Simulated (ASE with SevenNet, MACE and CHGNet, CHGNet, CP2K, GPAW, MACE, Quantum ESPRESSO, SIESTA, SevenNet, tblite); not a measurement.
## Machine-learned potentials on Σ7 (111) twist boundary in a MgS-YS solid solution (84 atoms): settings against a plane-wave reference

Aim: run Σ7 (111) twist boundary in a MgS-YS solid solution (84 atoms) in machine-learned potentials and see how near its forces come to a plane-wave reference.

Calculated with ASE with SevenNet, MACE and CHGNet; the method is named at each step.

## Step 1: The structure

The cell holds 84 atoms: 38 Mg, 42 S and 4 Y. Cell: a = 9.782 Å, b = 9.782 Å, c = 19.373 Å, α = 90.0°, β = 90.0°, γ = 120.0°. Rock-salt MgS lattice (a = 5.2289 Å, the value set for the mixture); two grains turned against each other by 38.21 deg about [111]; 1 x 1 coincidence cells, 1 lattice periods a grain, two boundaries a cell, upper grain shifted by [0, 0] of the boundary cell and opened by 0.63 Å, no atom removed; 4 of 42 Mg sites given to Y at random (lattice constant by Vegard's rule between MgS and YS); not relaxed, displaced by a Gaussian of 0.02 Å. Then every atom was moved at random, 0.05 Å r.m.s. a Cartesian component. Regions: lower grain, 42 atoms (20 Mg, 21 S and 1 Y); upper grain, 42 atoms (18 Mg, 21 S and 3 Y). The structure's axis is c.

The yardstick, on the same geometry:

```
method                 : Kohn-Sham DFT, PBE, SSSP efficiency 1.3.0 pseudopotentials, plane waves (Quantum ESPRESSO 7.5); sssp-pbe-1.3.0-efficiency, cutoffs 45/360 Ry, Γ point
r.m.s. force component : 0.7976 eV/Å
longest force          : 6.324 eV/Å
pressure               : 2.814 GPa
time                   : 6.8 min on 4 MPI ranks of AMD EPYC 7571, shared host
CPU time               : 27 min
```

## Step 2: SevenNet l3i5 potential

Method: machine-learned interatomic potential SevenNet l3i5, trained on PBE(+U) plane-wave data.

File run.py:

```python
import numpy as np
from ase.io import read
import mlip  # loads the published weights by name

atoms = read("structure.xyz")
atoms.calc = mlip.calc("7net-l3i5")
energy = atoms.get_potential_energy()
forces = atoms.get_forces()
print(f"energy {energy:.6f} eV")
print("forces (eV/A)")
for i, (a, f) in enumerate(zip(atoms, forces)):
    print(f"{i:4d} {a.symbol:2s} {f[0]:10.5f} {f[1]:10.5f} {f[2]:10.5f}")
stress = -atoms.get_stress(voigt=False) * 160.21766
print("stress (GPa, compression positive)")
for row in stress:
    print(" ".join(f"{x:10.4f}" for x in row))
```

File structure.xyz:

```xyz
84
Lattice="9.78238 0.00000 0.00000 -4.89119 8.47179 0.00000 0.00000 0.00000 19.37344" Properties=species:S:1:pos:R:3 pbc="T T T"
Mg 5.64248 4.80384 0.02751
S -2.10590 5.23260 1.61265
Mg 6.29682 1.12844 0.02635
S 8.37739 1.67462 1.53205
Mg 7.05447 3.20251 3.10401
S -0.79394 3.57781 4.45977
Mg 8.49169 1.58694 6.09217
S 0.72991 1.99316 7.55932
Mg 2.13359 6.06318 19.35000
S 4.22677 6.41535 1.55859
Mg 2.76010 8.09801 2.98254
S -4.87270 8.45163 4.57601
Mg 2.74909 2.49130 0.01589
S 4.74445 2.83144 1.50222
Mg 3.41488 4.43862 3.04550
S 5.66033 4.91050 4.61611
Mg 4.13418 6.43576 6.02185
S -3.49784 6.85037 7.48144
Y 4.20975 0.76043 3.14799
S 6.31399 1.10548 4.47720
Mg 4.90420 2.86228 5.99337
S 6.91644 3.22131 7.55351
Mg -1.37134 7.30870 0.02557
S 0.64172 7.61868 1.53941
Mg -0.63135 3.63304 19.30835
S 1.34664 4.00462 1.46386
Mg 0.03688 5.68847 2.91609
S 2.13828 6.16399 4.48146
Mg 0.67978 7.66223 6.13208
S 2.71755 8.04651 7.47931
Mg 9.76624 0.01254 19.35135
S 2.09377 0.39453 1.47161
Mg 0.72531 2.03535 2.97595
S 2.82911 2.49401 4.50006
Mg 1.50927 4.09569 6.15940
S 3.36308 4.37331 7.51321
Mg 2.13266 0.45121 6.16056
S 4.11457 0.77822 7.62887
Mg -3.39674 6.90332 2.95619
S -1.42583 7.23398 4.50200
Mg -2.19101 5.31054 6.01352
S 0.04016 5.55809 7.51166
Mg 1.32869 7.35665 9.61756
S 7.61612 0.41249 11.34257
Mg 4.19464 4.85239 9.63538
S 5.52122 6.36359 11.16588
Mg 3.47524 6.86681 12.80914
S 9.74428 0.03092 14.20170
Mg 7.07124 2.41878 9.66463
S -1.38827 4.04350 11.18622
Mg 6.29653 4.41787 12.74017
S -2.01713 6.06089 14.13021
Mg 5.62091 6.46338 15.75254
S -2.85694 8.04041 17.14414
Mg -2.13168 6.01412 9.68052
S -0.56586 7.53659 11.23330
[... 24 atom lines left out ...]
Mg -1.29753 4.07103 15.71825
S -0.04079 5.61493 17.24992
Mg 1.41189 1.53204 15.75061
S 2.91681 3.23775 17.28246
```

Launch:

```console
$ OMP_NUM_THREADS=1 python run.py > output.txt
```

The log of the run:

```text
energy -369.665466 eV
forces (eV/A)
   0 Mg   -0.12244    0.05649    0.03268
   1 S     0.11036    0.00084   -1.33449
   2 Mg    0.08515    0.31633    0.20851
   3 S    -0.21127   -0.38920   -1.00015
   4 Mg   -0.56712    0.16056    0.07805
   5 S     0.78179    0.29903    0.27486
   6 Mg   -0.21828    0.19982    0.58274
   7 S    -0.17421    0.11041    0.97233
   8 Mg    0.14744   -0.12924   -0.81880
   9 S    -0.10683    0.12266   -0.86857
  10 Mg    0.61658   -0.15338    0.27624
  11 S     0.15499    0.20126   -0.49135
  12 Mg   -0.03850   -0.50403    0.38035
  13 S     0.98049    0.33867   -0.89070
  14 Mg    0.29841    0.38892    0.27116
  15 S    -0.59017   -0.45165   -0.88987
  16 Mg    0.18826    0.09012    0.79155
  17 S     0.04310    0.26469    1.19642
  18 Y    -0.45010    0.43978   -0.29733
  19 S     0.81528    0.67599    0.82515
  20 Mg    0.17780    0.21987    0.86282
  21 S     0.03389    0.22388   -0.69655
  22 Mg   -0.31605   -0.31824   -1.12820
  23 S     0.71800   -0.14460   -1.55190
[...]
76 Mg   -0.28477   -0.33155   -1.27807
  77 S    -0.78301    0.53771    0.84723
  78 Mg   -0.18215   -0.28628    0.30099
  79 S     0.10080   -0.07105   -0.39745
  80 Mg   -0.56216   -0.12999    0.82345
  81 S     0.34085    0.09917    0.97918
  82 Mg    0.41383    0.19501    0.84866
  83 S    -0.61929    0.43905   -1.03465
stress (GPa, compression positive)
    3.6442     0.2206     0.1452
    0.2206     3.1893     0.5817
    0.1452     0.5817    -0.3853
```

Banners, paths, timers and routine set-up lines are dropped from the logs unmarked, and long logs keep their key lines alone; longer cuts are marked.

Numbers from this run, and their distance from the reference:

```yaml
r_m_s_force_component: 0.7753 eV/Å
r_m_s_difference_of_force_components: 123.8 meV/Å
longest_difference_of_force_vectors: 435.9 meV/Å
force_difference_over_r_m_s_force: 15.52 %
slope_of_forces_against_the_reference_s: 0.9604
correlation_of_force_components: 0.988
pressure: 2.149 GPa
pressure_difference: -0.6649 GPa
```

Length of the force difference by element (eV/Å):

```csv
element,atoms,mean,most
Mg,38,0.18,0.41
S,42,0.19,0.44
Y,4,0.38,0.43
```

The surroundings of S42, which has 3 bonded neighbours where the commonest count for S is 6, nearest first, numbered as they follow in the input and with coordinates relative to it.

```
atom      x      y      z  distance (Å)  bonds     Fx     Fy  Fz (eV/Å)
 S42   0.00   0.00   0.00          0.00      3  -0.50   0.45       1.13
Mg35   1.47  -1.46  -1.35          2.47      6  -0.93  -0.26      -0.25
Mg29   0.64   2.10  -1.38          2.60      6   0.02  -0.30       0.38
Mg41  -2.23  -0.25  -1.50          2.70      6   0.57  -0.38       0.97
Mg59   0.66  -1.86   2.19          2.95      4   0.04   0.01      -1.32
Mg43   1.29   1.80   2.11          3.05      4   0.52  -0.12      -1.09
Mg55  -2.17   0.46   2.17          3.10      4  -0.15   0.15      -1.20
 S36   3.32  -1.18   0.00          3.53      4   0.95  -0.12       0.37
  S8   0.69  -3.56   0.05          3.63      4  -0.17   0.11       0.97
```

Atoms are counted from 1 here, from 0 in the log.

Forces lie 16 % from the reference's.

## Step 3: MACE MP-0b2 small potential

Method: machine-learned interatomic potential MACE MP-0b2 small, trained on PBE(+U) plane-wave data.

run.py, as its differences from that of step 2:

```diff
@@ -5,3 +5,3 @@
 atoms = read("structure.xyz")
-atoms.calc = mlip.calc("7net-l3i5")
+atoms.calc = mlip.calc("mace-mp-0b2-small")
 energy = atoms.get_potential_energy()
```

structure.xyz is that of step 2.

The log of the run:

```text
energy -368.907948 eV
forces (eV/A)
   0 Mg   -0.12634    0.11571    0.33685
   1 S     0.05297   -0.01991   -1.33717
   2 Mg    0.03024    0.34637    0.38595
   3 S    -0.18422   -0.55957   -0.99102
   4 Mg   -0.59215    0.26976   -0.02016
   5 S     0.93034    0.26824    0.26179
   6 Mg   -0.20395    0.21162    0.38623
   7 S    -0.18961    0.11589    1.12903
   8 Mg    0.10438   -0.09639   -0.75593
   9 S    -0.01165    0.22034   -0.86538
  10 Mg    0.64930   -0.21293    0.28541
  11 S     0.17417    0.30408   -0.66031
  12 Mg    0.02829   -0.47614    0.81051
  13 S     0.90287    0.25196   -0.85875
  14 Mg    0.34681    0.40771    0.14556
  15 S    -0.67281   -0.56862   -0.96381
  16 Mg    0.23780    0.11904    0.49527
  17 S     0.06757    0.17987    1.43817
  18 Y    -0.48779    0.62024   -0.75474
  19 S     0.71851    0.79318    0.78110
  20 Mg    0.11035    0.27081    0.71232
  21 S     0.13559    0.18118   -0.69798
  22 Mg   -0.32699   -0.36881   -1.10162
  23 S     0.77244   -0.09113   -1.50991
[...]
76 Mg   -0.26352   -0.19044   -1.12991
  77 S    -0.72956    0.41257    0.84855
  78 Mg   -0.33586   -0.31703    0.36854
  79 S     0.17740   -0.00807   -0.69056
  80 Mg   -0.51443   -0.12359    0.69073
  81 S     0.29015    0.06335    1.31495
  82 Mg    0.39889    0.21894    0.63984
  83 S    -0.63335    0.37570   -1.11205
stress (GPa, compression positive)
    2.9681     0.1791     0.1118
    0.1791     2.5881     0.5694
    0.1118     0.5694    -0.4259
```

Against the reference:

* r.m.s. force component: 0.7985 eV/Å
* r.m.s. difference of force components: 175.3 meV/Å
* longest difference of force vectors: 678.4 meV/Å
* force difference over r.m.s. force: 21.97 %
* slope of forces against the reference's: 0.977
* correlation of force components: 0.9759
* pressure: 1.71 GPa
* pressure difference: -1.104 GPa

Against the first run (16 %), the force difference from the reference is 22 %.

## Step 4: CHGNet r2SCAN potential

Method: machine-learned interatomic potential CHGNet r2SCAN, trained on r2SCAN plane-wave data.

run.py, as its differences from that of step 3:

```diff
@@ -5,3 +5,3 @@
 atoms = read("structure.xyz")
-atoms.calc = mlip.calc("mace-mp-0b2-small")
+atoms.calc = mlip.calc("chgnet-r2scan")
 energy = atoms.get_potential_energy()
```

structure.xyz is that of step 3.

The log of the run:

```text
CHGNet vr2scan initialized with 412,525 parameters
CHGNet will run on cpu
energy -715.405396 eV
forces (eV/A)
   0 Mg   -0.11107    0.07963    0.53295
   1 S     0.06920    0.04825   -1.11676
   2 Mg    0.10924    0.30719    0.46003
   3 S    -0.12640   -0.27793   -0.78809
   4 Mg   -0.23366    0.16744   -0.03738
   5 S     0.68678    0.16156    0.17099
   6 Mg   -0.14323    0.10526    0.13333
   7 S    -0.00338   -0.01923    1.00029
   8 Mg    0.05279   -0.06478   -0.31516
   9 S    -0.07654    0.08653   -0.76500
  10 Mg    0.49900   -0.17693    0.27934
  11 S     0.18099    0.26738   -0.45311
  12 Mg   -0.00515   -0.33333    0.79799
  13 S     0.58441    0.36059   -0.92578
  14 Mg    0.22957    0.33699    0.10432
  15 S    -0.46935   -0.37888   -0.60783
  16 Mg    0.15764    0.06681    0.22745
  17 S     0.13462    0.14864    1.13806
  18 Y    -0.35500    0.35578   -0.37245
  19 S     0.59745    0.49066    0.66429
  20 Mg    0.06762    0.19361    0.39037
  21 S    -0.01789    0.08481   -0.37929
  22 Mg   -0.26787   -0.24784   -0.67369
  23 S     0.61075   -0.23176   -1.33377
[...]
76 Mg   -0.17932   -0.21170   -0.77623
  77 S    -0.60977    0.36021    0.48341
  78 Mg   -0.21148   -0.30200    0.25045
  79 S     0.16559   -0.11633   -0.34074
  80 Mg   -0.20984   -0.09823    0.49466
  81 S     0.16335   -0.22941    1.11765
  82 Mg    0.26053    0.24839    0.33784
  83 S    -0.35766    0.25911   -0.69654
stress (GPa, compression positive)
    1.5878     0.1694     0.0737
    0.1694     1.2725     0.4589
    0.0737     0.4589    -0.4573
```

Compared with the plane-wave run:

```yaml
r_m_s_force_component: 0.6013 eV/Å
r_m_s_difference_of_force_components: 297.5 meV/Å
longest_difference_of_force_vectors: 2256 meV/Å
force_difference_over_r_m_s_force: 37.3 %
slope_of_forces_against_the_reference_s: 0.7146
correlation_of_force_components: 0.9479
pressure: 0.801 GPa
pressure_difference: -2.013 GPa
```

Against the first run (16 %), the force difference from the reference is 37 %; this potential was trained at another functional than the reference's, which explains only part of so large a difference.

## Step 5: The ladder

Differences are against the plane-wave reference, forces as r.m.s. over components; share is that over the reference's r.m.s. force, slope the least-squares factor from reference forces to these. Total energies of different programs have different zeros and aren't compared.

| run | Δ force, r.m.s. (meV/Å) | share (%) | slope | Δ pressure (GPa) | cores | CPU time | memory (GiB) |
| --- | --- | --- | --- | --- | --- | --- | --- |
| reference | - | - | - | - | 4 | 27 min | 3.9 |
| SevenNet l3i5 potential | 124 | 15.5 | 0.960 | -0.665 | 1 | - | - |
| MACE MP-0b2 small potential | 175 | 22.0 | 0.977 | -1.10 | 1 | - | - |
| CHGNet r2SCAN potential | 297 | 37.3 | 0.715 | -2.01 | 1 | - | - |

CPU time is summed over cores on a shared host, where runs went side by side, so it is rough. Memory under MPI is the largest rank's times the ranks.

## Step 6: Outcome

| Item | Value |
| --- | --- |
| nearest in forces | SevenNet l3i5 potential, 16 % |

Machine-learned potentials differ by 16 % (SevenNet l3i5 potential) to 37 % (CHGNet r2SCAN potential); they were trained on other programs' data, some at another functional. The reference's pressure holds the uncorrected Pulay stress of its 45 Ry basis, so small pressure differences, and their order, may be the reference's own error. Machine-learned potentials mimic data converged in k, so the reference's own k-point error enters their differences. The host structure and its lattice constant were typed by rule, without a check against the phase diagram. The reference's pressure of 2.8 GPa belongs to a cell and atoms that aren't relaxed at this level. The electronic-structure runs sample only Γ, in a cell whose shortest periodic width is 8 Å, which is coarse for a cell with partly filled levels.

[Also dropped from logs without a mark: logging warnings of Python, and SIESTA's first energy breakdown and zero terms.]

[Logs are printed without paths, hosts, clocks, repeated set-up lines and the standing remarks that a program may print on its own settings, such as how far it seeks lower states.]

[Hosts, paths, dates, database ids (printed as entryN), source tags and the programs' standing remarks are cut or masked in the printed files.]
